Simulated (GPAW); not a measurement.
# 1T-CaBr2 monolayer: work function by functional and basis

How far do functional and basis move the work function of 1T-CaBr2 monolayer? Where a layer proves gapped, the work function hangs on where the smearing puts the Fermi level, and the band edges take its place.

Main program and level: GPAW 26.7.0; GPAW, PAW setups; layer in a repeated cell with vacuum, relaxation of atoms and in-plane cell, in the first sound run; inputs show where later runs differ.

**1. The structure**

The cell holds 3 atoms: 2 Br and 1 Ca. Cell: a = 4.270 Å, b = 4.270 Å, c = 19.024 Å, α = 90.0°, β = 90.0°, γ = 120.0°. Vacuum lies along c.

**2. Relaxing the atoms**

The atoms are relaxed first, since the surface dipole, and with it the work function, follows the positions of the outer layers.

File run.py:

```python
import json
import numpy as np
from ase import Atoms
from ase.filters import FrechetCellFilter
from ase.optimize import BFGS
from gpaw import GPAW, PW

slab = Atoms(
    ['Br', 'Ca', 'Br'],
    positions=[
        [2.13500, 1.23264, 8.00000],
        [0.00000, 0.00000, 9.51196],
        [-0.00000, 2.46529, 11.02393]],
    cell=[[4.27, 0.0, 0.0], [-2.135, 3.69793, 0.0], [0.0, 0.0, 19.0239]],
    pbc=[True, True, True])

slab.calc = GPAW(mode=PW(600), xc='PBE', kpts={'size': (9, 9, 1), 'gamma': True},
                 occupations={'name': 'fermi-dirac', 'width': 0.05}, nbands='160%',
                 convergence={'density': 1e-05}, maxiter=200,
                 symmetry={'tolerance': 1e-3}, txt='slab.txt')
result = {}
# The in-plane cell is free; stress needs a cell that repeats along all three vectors
path = []
opt = BFGS(FrechetCellFilter(slab, mask=[1, 1, 0, 0, 0, 1]), maxstep=0.2)
opt.attach(lambda: path.append((slab.get_potential_energy(), slab.positions.tolist(), slab.get_forces().tolist())))
result['relaxed'] = bool(opt.run(fmax=0.02, steps=45))
result['path'] = path
result['cell'] = slab.cell.tolist()
print('in-plane lattice', slab.cell.cellpar().round(4)[[0, 1, 5]])
energy = slab.get_potential_energy()
fermi = slab.calc.get_fermi_level()
v = slab.calc.get_electrostatic_potential().mean((0, 1)) - fermi
n = slab.calc.get_pseudo_density().mean((0, 1))
L = slab.cell[2, 2]
z = np.arange(len(v)) * L / len(v)
low, high = slab.positions[:, 2].min(), slab.positions[:, 2].max()
below, above = np.interp([low - 5.8, high + 5.8], z, v)
slopes = [np.interp(x, z, np.gradient(v, z)) for x in (low - 5.8, high + 5.8)]
eps = np.array([[slab.calc.get_eigenvalues(k, s) for k in range(len(slab.calc.get_ibz_k_points()))]
                for s in range(slab.calc.get_number_of_spins())]) - fermi
top, bottom = eps[eps < 0].max(), eps[eps > 0].min()
dipole = slab.get_dipole_moment()[2]
print(f'energy {energy:.4f} eV, Fermi level {fermi:.4f} eV, dipole {dipole:.5f} e A')
print(f'potential 5.8 A off the faces, from the Fermi level: lower {below:.4f} eV, upper {above:.4f} eV')
print(f'slope of the potential there: lower {slopes[0]:.5f}, upper {slopes[1]:.5f} eV/A')
print(f'nearest levels on the mesh: {top:.4f} and {bottom:.4f} eV')
print('magnetic moment', round(slab.get_magnetic_moment(), 3))
result.update(energy=energy, fermi=fermi, dipole=dipole, below=below, above=above, slopes=slopes, edges=[top, bottom],
              z=z.tolist(), v=v.tolist(), n=n.tolist(), positions=slab.positions.tolist(),
              forces=slab.get_forces(apply_constraint=False).tolist(), moments=slab.get_magnetic_moments().tolist())
json.dump(result, open('result.json', 'w'))
```

Command:

```
$ OMP_NUM_THREADS=1 OPENBLAS_NUM_THREADS=1 python run.py
```

Output:

```text
Step          Energy          fmax
BFGS:    0      -11.455410        0.245531
BFGS:    1      -11.458431        0.220768
BFGS:    2      -11.470412        0.032261
BFGS:    3      -11.470486        0.023185
BFGS:    4      -11.470537        0.027782
BFGS:    5      -11.470678        0.033812
BFGS:    6      -11.470840        0.031857
BFGS:    7      -11.470957        0.018142
in-plane lattice [  4.2981   4.2981 120.    ]
energy -11.4710 eV, Fermi level -2.3110 eV, dipole 0.00028 e A
potential 5.8 A off the faces, from the Fermi level: lower 4.9005 eV, upper 4.8997 eV
slope of the potential there: lower 0.00019, upper 0.00017 eV/A
nearest levels on the mesh: -2.7078 and 2.3290 eV
magnetic moment 0.0
```

Wall time 2.6 min (1 thread of Intel Xeon Platinum 8488C (Sapphire Rapids), shared host); peak memory 0.38 GiB.

This step gave:

```yaml
dipole_along_the_normal: 2.78e-4 e·Å
levels_nearest_the_fermi_level_on_the_mesh: -2.708, 2.329 eV from the Fermi level
```

Table of electrostatic potential energy of an electron (without an applied field's), less the Fermi level, planar mean by z:

z (Å), electrostatic potential energy of an electron (without an applied field's), less the Fermi level, planar mean (eV) and a bar from the least value:
```
      0.0       4.90 ##############################
      0.5       4.90 ##############################
      1.0       4.90 ##############################
      1.5       4.90 ##############################
      2.0       4.90 ##############################
      2.5       4.90 ##############################
      3.0       4.90 ##############################
      3.5       4.90 ##############################
      4.0       4.90 ##############################
      4.5       4.90 ##############################
      5.0       4.90 ##############################
      5.5       4.89 ##############################
      6.0       4.83 ##############################
      6.5       4.53 #############################
      7.0       3.09 ##########################
      7.5      -2.75 ##############
      8.0      -9.38 
      8.5      -3.89 ############
      9.0      -4.16 ###########
      9.5      -9.01 #
     10.0      -4.41 ##########
     10.5      -3.66 ############
     11.0      -9.33 
     11.5      -3.20 #############
     12.0       2.96 ##########################
     12.5       4.50 #############################
     13.0       4.82 ##############################
     13.5       4.88 ##############################
     14.0       4.90 ##############################
     14.5       4.90 ##############################
     15.0       4.90 ##############################
     15.5       4.90 ##############################
     16.0       4.90 ##############################
     16.5       4.90 ##############################
     17.0       4.90 ##############################
     17.5       4.90 ##############################
     18.0       4.90 ##############################
     18.5       4.90 ##############################
```

Table of pseudo valence density, planar mean by z:

```csv
z (Å),"pseudo valence density, planar mean (e/Å³)"
0.00,0
0.53,0
1.06,0
1.59,0
2.11,0
2.47,0
2.99,0
3.52,1.8e-6
4.05,8.5e-6
4.58,4.6e-5
5.11,2.5e-4
5.64,0.00131
6.17,0.00706
6.69,0.0379
7.05,0.107
7.57,0.256
8.10,0.261
8.63,0.251
9.16,0.401
9.69,0.540
10.22,0.248
10.74,0.280
11.27,0.254
11.80,0.164
12.15,0.0648
12.68,0.0124
13.21,0.00229
13.74,4.3e-4
14.27,8.0e-5
14.80,1.5e-5
15.32,2.7e-6
15.85,6.8e-7
16.38,0
16.73,0
17.26,0
17.79,0
18.32,0
18.85,0
```

The relaxation lowered the energy of the cell by 0.0155 eV (energies extrapolated to zero smearing; the optimiser's log prints free energies). The largest force left on a free atom is 0.012 eV/Å.

**3. Plane waves, PBE**

The work function is the vacuum plateau of the electrostatic potential less the Fermi level; a dipole layer lets the two faces have plateaus of their own.

This step: GPAW, PAW setups; slab in vacuum (GPAW 26.7.0).

The cell differs from the one that the last finished run ended in (c 19.024 → 19.123 Å).

Edit run.py of step 2 so:

```diff
@@ -3,4 +3,2 @@
 from ase import Atoms
-from ase.filters import FrechetCellFilter
-from ase.optimize import BFGS
 from gpaw import GPAW, PW
@@ -10,21 +8,14 @@
     positions=[
-        [2.13500, 1.23264, 8.00000],
-        [0.00000, 0.00000, 9.51196],
-        [-0.00000, 2.46529, 11.02393]],
-    cell=[[4.27, 0.0, 0.0], [-2.135, 3.69793, 0.0], [0.0, 0.0, 19.0239]],
-    pbc=[True, True, True])
+        [2.14906, 1.24076, 8.00000],
+        [-0.00000, 0.00000, 9.56162],
+        [-0.00000, 2.48152, 11.12324]],
+    cell=[[4.29812, -0.0, 0.0], [-2.14906, 3.72228, 0.0], [0.0, 0.0, 19.1232]],
+    pbc=[True, True, False])
 
-slab.calc = GPAW(mode=PW(600), xc='PBE', kpts={'size': (9, 9, 1), 'gamma': True},
+slab.calc = GPAW(mode=PW(400), xc='PBE', kpts={'size': (9, 9, 1), 'gamma': True},
                  occupations={'name': 'fermi-dirac', 'width': 0.05}, nbands='160%',
                  convergence={'density': 1e-05}, maxiter=200,
+                 poissonsolver={'dipolelayer': 'xy'},
                  symmetry={'tolerance': 1e-3}, txt='slab.txt')
 result = {}
-# The in-plane cell is free; stress needs a cell that repeats along all three vectors
-path = []
-opt = BFGS(FrechetCellFilter(slab, mask=[1, 1, 0, 0, 0, 1]), maxstep=0.2)
-opt.attach(lambda: path.append((slab.get_potential_energy(), slab.positions.tolist(), slab.get_forces().tolist())))
-result['relaxed'] = bool(opt.run(fmax=0.02, steps=45))
-result['path'] = path
-result['cell'] = slab.cell.tolist()
-print('in-plane lattice', slab.cell.cellpar().round(4)[[0, 1, 5]])
 energy = slab.get_potential_energy()
```

Output:

```text
energy -11.4393 eV, Fermi level -2.4814 eV, dipole 0.00042 e A
potential 5.8 A off the faces, from the Fermi level: lower 5.0597 eV, upper 5.0546 eV
slope of the potential there: lower -0.00001, upper 0.00001 eV/A
nearest levels on the mesh: -2.5508 and 2.4845 eV
magnetic moment 0.0
```

Elapsed: 13 s, on 1 thread; peak memory 0.21 GiB.

Numbers from this step:

```yaml
dipole_along_the_normal: 4.23e-4 e·Å
levels_nearest_the_fermi_level_on_the_mesh: -2.551, 2.485 eV from the Fermi level
upper_work_function: 5.055 eV
lower_work_function: 5.060 eV
upper_ionisation_energy: 7.605 eV
```

Table of electrostatic potential energy of an electron (without an applied field's), less the Fermi level, planar mean by z:

```csv
z (Å),"electrostatic potential energy of an electron (without an applied field's), less the Fermi level, planar mean (eV)"
0,5.06
1,5.06
2,5.06
3,5.06
4,5.06
5,5.06
6,5.00
7,3.52
8,-9.16
9,-3.56
10,-4.81
11,-8.84
12,2.80
13,4.96
14,5.05
15,5.05
16,5.05
17,5.05
18,5.05
19,5.06
```

Pseudo valence density, planar mean against z:

```csv
z (Å),"pseudo valence density, planar mean (e/Å³)"
0.00,0
0.64,0
1.27,0
1.91,0
2.55,0
3.19,0
3.82,4.1e-6
4.46,2.7e-5
5.31,4.0e-4
5.95,0.00303
6.59,0.0232
7.22,0.148
7.86,0.250
8.50,0.274
9.14,0.350
9.77,0.513
10.41,0.248
11.05,0.251
11.69,0.219
12.32,0.0450
12.96,0.00595
13.60,7.8e-4
14.45,5.4e-5
15.09,6.6e-6
15.72,1.4e-6
16.36,0
17.00,0
17.64,0
18.27,0
18.91,0
```

The layer is gapped, so the Fermi level lies somewhere inside the gap, set by smearing and numerics, and these work functions are no property of the material; the band edges below the vacuum level are. The potential is flat to 6.4e-6 eV/Å where it is read, so the vacuum is wide enough.

**4. Self-consistent run: xc = "vdW-DF2"**

The same geometry under vdW-DF2, to see how far the functional moves the levels against the vacuum (the van der Waals functionals take revPBE setups).

Edit run.py of step 3 so:

```diff
@@ -14,3 +14,3 @@
 
-slab.calc = GPAW(mode=PW(400), xc='PBE', kpts={'size': (9, 9, 1), 'gamma': True},
+slab.calc = GPAW(mode=PW(400), xc='vdW-DF2', kpts={'size': (9, 9, 1), 'gamma': True},
                  occupations={'name': 'fermi-dirac', 'width': 0.05}, nbands='160%',
```

Output:

```text
energy -184.4528 eV, Fermi level -2.5101 eV, dipole 0.00042 e A
potential 5.8 A off the faces, from the Fermi level: lower 5.1587 eV, upper 5.1536 eV
slope of the potential there: lower -0.00002, upper 0.00002 eV/A
nearest levels on the mesh: -2.7619 and 2.1450 eV
magnetic moment 0.0
```

It took 23 s on 1 thread; peak memory 0.4 GiB.

This step gave:

```yaml
dipole_along_the_normal: 4.24e-4 e·Å
levels_nearest_the_fermi_level_on_the_mesh: -2.762, 2.145 eV from the Fermi level
upper_work_function: 5.154 eV
lower_work_function: 5.159 eV
upper_ionisation_energy: 7.916 eV
```

The electrostatic potential energy of an electron (without an applied field's), less the Fermi level, planar mean by z:

```csv
z (Å),"electrostatic potential energy of an electron (without an applied field's), less the Fermi level, planar mean (eV)"
0.0,5.16
0.5,5.16
1.0,5.16
1.5,5.16
2.0,5.16
2.5,5.16
3.0,5.16
3.5,5.16
4.0,5.16
4.5,5.16
5.0,5.16
5.5,5.14
6.0,5.08
6.5,4.80
7.0,3.52
7.5,-1.79
8.0,-9.27
8.5,-4.38
9.0,-3.79
9.5,-8.93
10.0,-5.04
10.5,-3.32
11.0,-8.97
11.5,-4.08
12.0,2.78
12.5,4.63
13.0,5.04
13.5,5.13
14.0,5.15
14.5,5.15
15.0,5.15
15.5,5.15
16.0,5.15
16.5,5.15
17.0,5.15
17.5,5.15
18.0,5.15
18.5,5.15
19.0,5.16
```

The pseudo valence density, planar mean by z:

z (Å), pseudo valence density, planar mean (e/Å³) and a bar from the least value:
```
     0.00      0.000 
     0.64      0.000 
     1.27      0.000 
     1.91      0.000 
     2.55      0.000 
     3.19      0.000 
     3.82      0.000 
     4.46      0.000 
     5.31      0.000 
     5.95      0.003 
     6.59      0.024 #
     7.22      0.147 #########
     7.86      0.250 ###############
     8.50      0.275 ################
     9.14      0.349 ####################
     9.77      0.513 ##############################
    10.41      0.248 ##############
    11.05      0.251 ###############
    11.69      0.219 #############
    12.32      0.046 ###
    12.96      0.007 
    13.60      0.001 
    14.45      0.000 
    15.09      0.000 
    15.72      0.000 
    16.36      0.000 
    17.00      0.000 
    17.64      0.000 
    18.27      0.000 
    18.91      0.000
```

Force by atom:

```csv
atom,x (eV/Å),y (eV/Å),z (eV/Å),size
Br1,0.000,0.000,-0.199,0.199
Ca2,0.000,0.000,0.000,0.000
Br3,0.000,0.000,0.199,0.199
```

The highest filled level lies 2.76 eV under the Fermi level, so the ionisation energy from the upper face is 5.154 + 2.76 = 7.916 eV, against 7.605 eV in the base run.

**5. OptPBE vdW: xc = "optPBE-vdW"**

The same geometry under optPBE-vdW, to see how far the functional moves the levels against the vacuum (the van der Waals functionals take revPBE setups).

Edit run.py of step 4 so:

```diff
@@ -14,3 +14,3 @@
 
-slab.calc = GPAW(mode=PW(400), xc='vdW-DF2', kpts={'size': (9, 9, 1), 'gamma': True},
+slab.calc = GPAW(mode=PW(400), xc='optPBE-vdW', kpts={'size': (9, 9, 1), 'gamma': True},
                  occupations={'name': 'fermi-dirac', 'width': 0.05}, nbands='160%',
```

Output:

```text
energy -42.3154 eV, Fermi level -2.5080 eV, dipole 0.00042 e A
potential 5.8 A off the faces, from the Fermi level: lower 5.1261 eV, upper 5.1210 eV
slope of the potential there: lower -0.00001, upper 0.00001 eV/A
nearest levels on the mesh: -2.6789 and 2.3771 eV
magnetic moment 0.0
```

The job ended after 24 s (1 thread; peak memory 0.4 GiB).

Numbers from this step:

```yaml
dipole_along_the_normal: 4.23e-4 e·Å
levels_nearest_the_fermi_level_on_the_mesh: -2.679, 2.377 eV from the Fermi level
upper_work_function: 5.121 eV
lower_work_function: 5.126 eV
upper_ionisation_energy: 7.800 eV
```

Electrostatic potential energy of an electron (without an applied field's), less the Fermi level, planar mean against z:

z (Å), electrostatic potential energy of an electron (without an applied field's), less the Fermi level, planar mean (eV) and a bar from the least value:
```
      0.0       5.12 ##############################
      0.5       5.13 ##############################
      1.0       5.13 ##############################
      1.5       5.13 ##############################
      2.0       5.13 ##############################
      2.5       5.13 ##############################
      3.0       5.13 ##############################
      3.5       5.13 ##############################
      4.0       5.13 ##############################
      4.5       5.13 ##############################
      5.0       5.12 ##############################
      5.5       5.11 ##############################
      6.0       5.05 ##############################
      6.5       4.78 #############################
      7.0       3.53 ###########################
      7.5      -1.75 ################
      8.0      -9.21 
      8.5      -4.30 ##########
      9.0      -3.67 ############
      9.5      -8.81 #
     10.0      -4.92 #########
     10.5      -3.22 #############
     11.0      -8.90 #
     11.5      -4.03 ###########
     12.0       2.79 #########################
     12.5       4.62 #############################
     13.0       5.01 ##############################
     13.5       5.10 ##############################
     14.0       5.12 ##############################
     14.5       5.12 ##############################
     15.0       5.12 ##############################
     15.5       5.12 ##############################
     16.0       5.12 ##############################
     16.5       5.12 ##############################
     17.0       5.12 ##############################
     17.5       5.12 ##############################
     18.0       5.12 ##############################
     18.5       5.12 ##############################
     19.0       5.12 ##############################
```

The highest filled level lies 2.68 eV under the Fermi level, so the ionisation energy from the upper face is 5.121 + 2.68 = 7.800 eV, against 7.605 eV in the base run.

**6. Self-consistent run: xc = "RPBE"**

The same geometry under RPBE, to see how far the functional moves the levels against the vacuum.

Edit run.py of step 5 so:

```diff
@@ -14,3 +14,3 @@
 
-slab.calc = GPAW(mode=PW(400), xc='optPBE-vdW', kpts={'size': (9, 9, 1), 'gamma': True},
+slab.calc = GPAW(mode=PW(400), xc='RPBE', kpts={'size': (9, 9, 1), 'gamma': True},
                  occupations={'name': 'fermi-dirac', 'width': 0.05}, nbands='160%',
```

Output:

```text
energy -10.8459 eV, Fermi level -2.3704 eV, dipole 0.00042 e A
potential 5.8 A off the faces, from the Fermi level: lower 4.9609 eV, upper 4.9558 eV
slope of the potential there: lower -0.00001, upper 0.00001 eV/A
nearest levels on the mesh: -2.5880 and 2.5799 eV
magnetic moment 0.0
```

Run time: 14 s. Hardware: 1 thread; peak memory 0.21 GiB.

This step gave:

```
levels nearest the Fermi level on the mesh : -2.588, 2.580 eV from the Fermi level
upper work function                        : 4.956 eV
lower work function                        : 4.961 eV
upper ionisation energy                    : 7.544 eV
```

The electrostatic potential energy of an electron (without an applied field's), less the Fermi level, planar mean by z:

```csv
z (Å),"electrostatic potential energy of an electron (without an applied field's), less the Fermi level, planar mean (eV)"
0.0,4.96
0.5,4.96
1.0,4.96
1.5,4.96
2.0,4.96
2.5,4.96
3.0,4.96
3.5,4.96
4.0,4.96
4.5,4.96
5.0,4.96
5.5,4.95
6.0,4.89
6.5,4.64
7.0,3.41
7.5,-1.84
8.0,-9.29
8.5,-4.36
9.0,-3.73
9.5,-8.86
10.0,-4.98
10.5,-3.28
11.0,-8.98
11.5,-4.12
12.0,2.69
12.5,4.48
13.0,4.86
13.5,4.94
14.0,4.95
14.5,4.95
15.0,4.96
15.5,4.96
16.0,4.96
16.5,4.96
17.0,4.96
17.5,4.96
18.0,4.96
18.5,4.96
19.0,4.96
```

The highest filled level lies 2.59 eV under the Fermi level, so the ionisation energy from the upper face is 4.956 + 2.59 = 7.544 eV, against 7.605 eV in the base run.

**7. Self-consistent run: xc = "revPBE"**

The same geometry under revPBE, to see how far the functional moves the levels against the vacuum.

Edit run.py of step 6 so:

```diff
@@ -14,3 +14,3 @@
 
-slab.calc = GPAW(mode=PW(400), xc='RPBE', kpts={'size': (9, 9, 1), 'gamma': True},
+slab.calc = GPAW(mode=PW(400), xc='revPBE', kpts={'size': (9, 9, 1), 'gamma': True},
                  occupations={'name': 'fermi-dirac', 'width': 0.05}, nbands='160%',
```

Output:

```text
energy -10.8783 eV, Fermi level -2.3850 eV, dipole 0.00042 e A
potential 5.8 A off the faces, from the Fermi level: lower 4.9656 eV, upper 4.9605 eV
slope of the potential there: lower -0.00001, upper 0.00001 eV/A
nearest levels on the mesh: -2.5728 and 2.5703 eV
magnetic moment 0.0
```

The job ended after 14 s (1 thread; peak memory 0.21 GiB).

Numbers from this step:

- levels nearest the Fermi level on the mesh: -2.573, 2.570 eV from the Fermi level
- upper work function: 4.960 eV
- lower work function: 4.966 eV
- upper ionisation energy: 7.533 eV

The highest filled level lies 2.57 eV under the Fermi level, so the ionisation energy from the upper face is 4.960 + 2.57 = 7.533 eV, against 7.605 eV in the base run.

(Continued in part 2 of 2.)

[Logs are printed without paths, hosts, clocks, repeated set-up lines and the standing remarks that a program may print on its own settings, such as how far it seeks lower states.]

[Hosts, paths, dates, database ids (printed as entryN), source tags and the programs' standing remarks are cut or masked in the printed files.]
